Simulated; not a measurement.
Records of electronic-structure calculations.

```
! title: Lattice dynamics of BiSb (model cell, started as CsCl type)
! method: DFT PBEsol, scalar-relativistic, plane waves, norm-conserving pseudopotentials
! program: unnamed code
! settings of one run: cutoff 1088.46 eV, 12×12×12 k-mesh, 4×4×4 q-mesh, Methfessel-Paxton occupations, smearing width 0.15 eV
! cost: 2 runs, 44 min in all on 4 threads of Arm Neoverse V2, shared host (the runs of this entry)
! notes: The structure was built from a prototype and need not be the compound’s stable phase. The program’s warnings: eigensolver not converged and vibrations at or below zero. With no gap, or one that is small against the smearing, the frequencies hang on the k mesh and the smearing, most of all near Kohn anomalies. Spin-orbit coupling is left out, which can matter for the heavy elements here. A phonon run warned that its eigensolver left some bands unconverged in a pass. The starting cell was built on a prototype and not taken from a measurement, so the phase need not exist. These are harmonic frequencies at zero temperature: [rest of the remark cut]
! space group (within 0.01 Å): Pm-3m
! volume per atom: 28.0 Å³
! electronic character: no gap on this mesh
! highest optical mode at the zone centre (no LO-TO term): 62.5 cm⁻¹
! lowest optical zone-centre mode: 62.5 cm⁻¹
! lowest mode on the q mesh (acoustic modes at Γ apart): -43.5 cm⁻¹
! highest frequency on the path or at a solved wavevector: 95.9 cm⁻¹
! imaginary modes on the 4×4×4 q mesh: yes
CELL_PARAMETERS angstrom
3.82590 0.00000 0.00000
0.00000 3.82590 0.00000
0.00000 0.00000 3.82590
ATOMIC_POSITIONS crystal
Sb 0.00000 0.00000 0.00000
Bi 0.50000 0.50000 0.50000
```

[Logs are printed without paths, hosts, clocks, repeated set-up lines and the standing remarks that a program may print on its own settings, such as how far it seeks lower states.]

[Hosts, paths, dates, database ids (printed as entryN), source tags and the programs' standing remarks are cut or masked in the printed files.]
